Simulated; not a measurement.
**Quasiparticle gap of MgBrF (1T monolayer (Janus))**

Wanted: the fundamental gap of MgBrF (1T monolayer (Janus)) with a many-body correction, and what it costs.

Program: an electronic-structure code. Level of theory: LDA, then G0W0 on it, plane waves, PAW. Results are calculated unless marked as measured.

## Step 1: The structure

The cell holds 3 atoms: 1 Mg, 1 F and 1 Br. Its edges and angles: a = 3.414 Å, b = 3.414 Å, c = 28.000 Å, α = 90.0°, β = 90.0°, γ = 120.0°. Vacuum lies along c.

As a file:

```cif
data_structure
_symmetry_space_group_name_H-M 'P 1'
_symmetry_Int_Tables_number 1
_cell_length_a 3.4138
_cell_length_b 3.4138
_cell_length_c 28.0000
_cell_angle_alpha 90.000
_cell_angle_beta 90.000
_cell_angle_gamma 120.000
_cell_volume 282.59
loop_
_atom_site_label
_atom_site_type_symbol
_atom_site_fract_x
_atom_site_fract_y
_atom_site_fract_z
_atom_site_occupancy
Mg1 Mg 0.00000 0.00000 0.51464 1
F2 F 0.33333 0.66667 0.54330 1
Br3 Br 0.66667 0.33333 0.45670 1
```

The structure was relaxed with LDA. The runs that relaxed it are not among those shown. The default PAW set here is soft_2. Its files were made with PBE. The Coulomb interaction is cut off across the vacuum.

## Step 2: Bands along the symmetry lines

Levels along a band path, at the cheap level, show where the edges lie and whether the meshes to come will hold them.

This step: DFT, LDA, plane waves, PAW.

input.yaml reads:

```yaml
crystal:
  lattice:
    - [3.4137877791, 0.0, 0.0]
    - [-1.7068938896, 2.9564269398, 0.0]
    - [0.0, 0.0, 28.0]
  atoms:
    - { symbol: Mg, position: [0.0, 0.0, 0.5146408325] }
    - { symbol: F, position: [0.3333333333, 0.6666666667, 0.5432973803] }
    - { symbol: Br, position: [0.6666666667, 0.3333333333, 0.4567026197] }
  periodic: [true, true, false]
kpoints:
  mp_grid: { grid: [6, 6, 1] }
  band_path:
    path:
      - [0, 0, 0]
      - [0.5, 0, 0]
      - [0.3333333333333, 0.3333333333333, 0]
      - [0, 0, 0]
    npoints: 10
hamiltonian:
  xc: lda
scf:
  occupations: { method: fermi_dirac, width: 0.02 }
  n_extra_bands: 5
output:
  eigenvalues: true
  write_density: true
  write_potential: true
  elf: true
  volumetric_format: npy
```

Started as:

```
$ dft run input.yaml --threads 4 --pin off --max-ram 13824MiB --backend cpu --events-out ev --progress --plain --runs-dir out
```

Numbers of over 12 decimals in the logs are rounded to 6 here.

The program printed:

```text
scf.n_extra_bands = 5 over 12 filled bands (N_el = 24.0): the run solves 17 bands
Engine: dft, aarch64-unknown-linux-gnu
Pseudopotentials: kind: paw
Pseudopotential: Mg, paw, valence charge 10, recommended cutoff 420 eV (normal), Mg.paw
Pseudopotential: F, paw, valence charge 7, recommended cutoff 420 eV (normal), F.paw
Pseudopotential: Br, paw, valence charge 7, recommended cutoff 420 eV (normal), Br.paw
Functional definition: SPW92
  exchange = slater_x
  correlation = pw_c
Crystal: 3 atoms, lattice volume = 282.593 Å³
Basis set: ecut = 420 eV, 5517 PW (Γ)
Bands: 17, of which v1, the nominal top of the filled ones, is band 12 counted from 1 (11 counted from 0)
Symmetry: 6 space group operations
Space group: P3m1 (ITA 156), of the structure as read, at distance tolerance 6.6e-5 Å
k-points: 7 of 36 (time reversal used)
Non-local potential: Mg, projectors of the file, l = 0: 3, l = 1: 2, l = 2: 1
Non-local potential: F, projectors of the file, l = 0: 2, l = 1: 2, l = 2: 1
Non-local potential: Br, projectors of the file, l = 0: 2, l = 1: 2, l = 2: 2
PAW form: soft (Blöchl's): semilocal exchange-correlation on the pseudo side does not see the compensation charge
PAW frozen core: Mg, regenerated for the run's functional, and the local potential with it (the file was generated under x = pbe(κ = 0.804, μ = 0.219515), c = pbe(β = 0.066725))
PAW frozen core: F, regenerated for the run's functional, and the local potential with it (the file was generated under x = pbe(κ = 0.804, μ = 0.219515), c = pbe(β = 0.066725))
PAW frozen core: Br, regenerated for the run's functional, and the local potential with it (the file was generated under x = pbe(κ = 0.804, μ = 0.219515), c = pbe(β = 0.066725))
PAW one-centre angular grid: Mg, 110 points (default); XC on 64 Gauss nodes
PAW one-centre angular grid: F, 110 points (default); XC on 64 Gauss nodes
PAW one-centre angular grid: Br, 110 points (default); XC on 64 Gauss nodes
Initial density: superposition of atomic densities (neutral atoms: chi_scale 0, normalization atom), corrected by the library's trained network
Initial wavefunctions: pseudopotential atomic-orbital guess
Functional: x = slater, c = lda
SCF iter   1: F=—  HF=-5393.281145 eV  |F-HF|=—  |Δ(HF+E_count)|=         —  Δρ=4.72e-3  dr2=5.14e-2  ethr=1.77e-3  ⟨swp⟩=12.7  Hψ=1032  notcnv=0
preconditioner: auto → none  [insulator: Δε(μ)=2.258 eV  Ē_g=11.846 eV  σ=0.020 eV  W_gap=1.00  n_scr=16 (ndim 8)  ℏωp=8.3 eV  f_vac=0.790  D(μ)=0.00/eV (n_scr^D=0)  ε∞_Penn≈1.5]
SCF iter   2: F=—  HF=-5393.265450 eV  |F-HF|=—  |Δ(HF+E_count)|=   1.57e-2  Δρ=2.33e-3  dr2=9.65e-3  ethr=2.14e-4  ⟨swp⟩=3.7  Hψ=317  notcnv=0  defer=7
SCF iter   3: F=—  HF=-5393.262896 eV  |F-HF|=—  |Δ(HF+E_count)|=   2.55e-3  Δρ=6.47e-4  dr2=1.20e-3  ethr=4.02e-5  ⟨swp⟩=3.1  Hψ=230  notcnv=0  defer=7
SCF iter   4: F=—  HF=-5393.262859 eV  |F-HF|=—  |Δ(HF+E_count)|=   3.67e-5  Δρ=3.12e-4  dr2=5.79e-4  ethr=5.00e-6  ⟨swp⟩=3.7  Hψ=262  notcnv=0  defer=7
SCF iter   5: F=—  HF=-5393.262776 eV  |F-HF|=—  |Δ(HF+E_count)|=   8.29e-5  Δρ=1.26e-4  dr2=2.09e-5  ethr=2.41e-6  ⟨swp⟩=2.7  Hψ=188  notcnv=0  defer=7
SCF iter   6: F=—  HF=-5393.262794 eV  |F-HF|=—  |Δ(HF+E_count)|=   1.82e-5  Δρ=2.56e-5  dr2=1.82e-6  ethr=8.70e-8  ⟨swp⟩=3.4  Hψ=252  notcnv=0  defer=7
iter 7 met the thresholds in force, and the SCF goes on: an eigenvalue changes by 17.50 meV, over its tolerance of 10.00 meV (output.eigenvalues, Limitations)
SCF iter   7: F=-5393.262800 eV  HF=-5393.262800 eV  |F-HF|=3.52e-7  |Δ(HF+E_count)|=   5.71e-6  Δρ=5.07e-6  dr2=3.86e-8  ethr=4.17e-10  ⟨swp⟩=12.7  Hψ=678  notcnv=0
SCF iter   8: F=-5393.262800 eV  HF=-5393.262800 eV  |F-HF|=5.90e-9  |Δ(HF+E_count)|=   3.66e-7  Δρ=1.73e-6  dr2=4.27e-9  ethr=1.61e-10  ⟨swp⟩=6.0  Hψ=522  notcnv=0
SCF 1 converged in 8 iterations: F = -5393.262800 eV  dr2 = 4.27e-9
  greatest PAW one-centre occupation: 1.000 electrons in one spin orbital (limit 2), on the Mg atom at site 0 (counted from 0), in its partial waves of l = 0
NSCF: frozen V_eff on 31 k-points
WARN: The output density's exchange-correlation potential varies sharply where the density is thin. Do not read a vacuum level from v_tot or v_xc, or from such a field of the output density. On a cell that repeats whose density bears no net charge and no dipole along the vacuum's axis use v_es (v_loc + v_h of the components); under efield.dipole_correction with no amplitude use v_es + v_field, which holds any externa [...]
SCF converged after 8 iterations
an eigenvalue changed by more than its tolerance at an iteration that met the thresholds in force, so the SCF went on 1 time: the last check found none over its tolerance
Free energy (F): -5393.262800 eV
Harris-Foulkes:  -5393.262800 eV  (|F-HF|=5.90e-9)
Internal energy: -5393.262800 eV  (E = F + TS)
E sigma→0 (E₀):  -5393.262800 eV
Fermi energy:    -4.467919 eV
--- Per-component energies (eV) ---
  E_band       = -659.188159
  E_kinetic    = 418.663457
  E_local      = -32307.597239  (includes V_loc(G=0)·N_el)
  E_nonlocal   = 243.959061
  E_hartree    = 15669.780099
  E_xc         = -369.810327
  E_vxc        = -245.515051  (∫ρ·V_xc dr)
  E_paw        = -2619.676731  (= ΣΔE_a)
  E_vpaw       = -108.260306  (= ΣTr[D̂ρ^β])
  E_aug_tail   = 0.002044  (compensation charges beyond the density's cutoff)
  E_ewald      = 13570.946594
  E_core_change = 0.470242  (= ΣΔE_core)
  E_smearing   = -0.000000  (= −TS)
  E_closure    = 0.000000  (closes the sum)
  Σ components = -5393.262800   (vs F -5393.262800, Δ=0.00e0)
--- Band table (eV; the first three rows and the last of 7) ---
  k-point 0: bands = [... 8 lower, -10.9397, -8.6637, -5.7323, -5.7323, -3.2174, -0.7768 (-0.8476°?), -0.1301, 0.4075, ... 1 higher]
  k-point 1: bands = [... 8 lower, -10.9925, -8.4123, -7.1386, -6.0261, -2.5925, -0.2894 (-0.3647°?), 0.3599, 0.8801, ... 1 higher]
  k-point 2: bands = [... 8 lower, -11.0068, -9.0085, -7.9740, -6.5309, -1.1729, 0.7185 (0.7180°), 1.0908, 1.4845, ... 1 higher]
  k-point 6: bands = [... 8 lower, -10.9360, -9.1460, -8.6031, -7.6205, 0.6557, 1.5370, 1.8099, 2.2826, ... 1 higher]
  ° read free of the cell's end (the report's vacuum.weakly_bound_levels)
  °? not known for the slab's own: over its row's bound_up_to_ev there, or no deeper under its free states than its continued_xc_part_ev in size
```

Wall time 3 s (4 threads of Arm Neoverse V1, shared host); peak memory 0.45 GiB; 11 s of CPU time.

Numbers from this step:

* filled bands: 12
* gap: 2.515 eV
* valence top at: Γ
* conduction bottom at: Γ
* least direct gap: 2.515 eV
* cell height: 28.00 Å
* thickness between outer atoms: 2.425 Å
* ionisation potential (top face): 4.921 eV
* electron affinity (top face): 2.406 eV

The gap is direct, at Γ.

Electronic bands along the path, in eV, zero at the top of the highest nominally filled band:

| point | band 9 | band 10 | band 11 | band 12 | band 13 | band 14 | band 15 | band 16 |
| --- | --- | --- | --- | --- | --- | --- | --- | --- |
| Γ | -5.21 | -2.93 | 0.00 | 0.00 | 2.51 | 4.96 | 5.60 | 6.14 |
| halfway | -5.28 | -2.47 | -2.43 | -0.56 | 3.80 | 6.02 | 6.59 | 6.95 |
| M | -5.38 | -3.89 | -2.02 | -1.02 | 5.35 | 6.47 | 6.82 | 7.46 |
| halfway | -5.28 | -3.74 | -1.96 | -1.92 | 5.79 | 6.87 | 7.63 | 8.09 |
| K | -5.20 | -3.41 | -2.87 | -1.89 | 6.39 | 7.27 | 7.54 | 8.01 |
| halfway | -5.25 | -2.69 | -2.35 | -1.05 | 4.17 | 6.38 | 6.86 | 7.18 |
| Γ | -5.21 | -2.93 | 0.00 | 0.00 | 2.51 | 4.96 | 5.60 | 6.14 |

Electrostatic potential energy in the ca plane at fractional y = 0.000, with atoms of Mg within 0.2 Å of it. With pseudopotentials it is smooth inside the atoms' cores, unlike the true potential.

Ten even steps from '0' (-25 eV) to '9' (1 eV), each cell a mean:
```
99999999999999999850000368899999999999999999
99999999999999998874102578899999999999999999
99999999999999987777656788999999999999999999
99999999999999876678888889999999999999999999
99999999999999875678888889999999999999999999
99999999999999877777777889999999999999999999
99999999999999988876435688999999999999999999
99999999999999999862000478899999999999999999
99999999999999999850000268899999999999999999
```
Columns run along c (16.0 Å, from fractional 0.24 to 0.81 of the cell; values clipped at the 3rd and 97th percentile), rows up along a (3.4 Å). Atoms in or near the plane, at fractional coordinates: Mg at (0.51, 0.00).

Valence density in the ca plane at fractional y = 0.000, with atoms of Mg within 0.2 Å of it. It is the smooth field of the valence electrons, not physical close to the nuclei.

Ten steps, logarithmic in the rise over the least value, from '0' (0 e/Å³) to '9' (21 e/Å³), each cell a mean:
```
00000000000000000000001588500000000000000000
00000000000000000000111133100000000000000000
00000000000000000011111100100000000000000000
00000000000000000012221101111000000000000000
00000000000000000012222101111000000000000000
00000000000000000011221100110000000000000000
00000000000000000001111111100000000000000000
00000000000000000000011366300000000000000000
00000000000000000000001699610000000000000000
```
Columns run along c (16.0 Å, from fractional 0.20 to 0.77 of the cell), rows up along a (3.4 Å). Atoms in or near the plane, at fractional coordinates: Mg at (0.51, 0.00).

(Part 1 of 2 ends here.)

[Paths, hosts, dates, memory and timing lines, banners, echoed tables and standing remarks are left out of the program output.]

[Logs are printed without paths, hosts, clocks, repeated set-up lines and the standing remarks that a program may print on its own settings, such as how far it seeks lower states.]

[Runs of the session that timed out or met a known fault of the program may be left out.]

[Cells called generated may have been cut or substituted from an entry of the Crystallography Open Database or the Materials Project.]

[Hosts, paths, dates, database ids (printed as entryN), source tags and the programs' standing remarks are cut or masked in the printed files.]
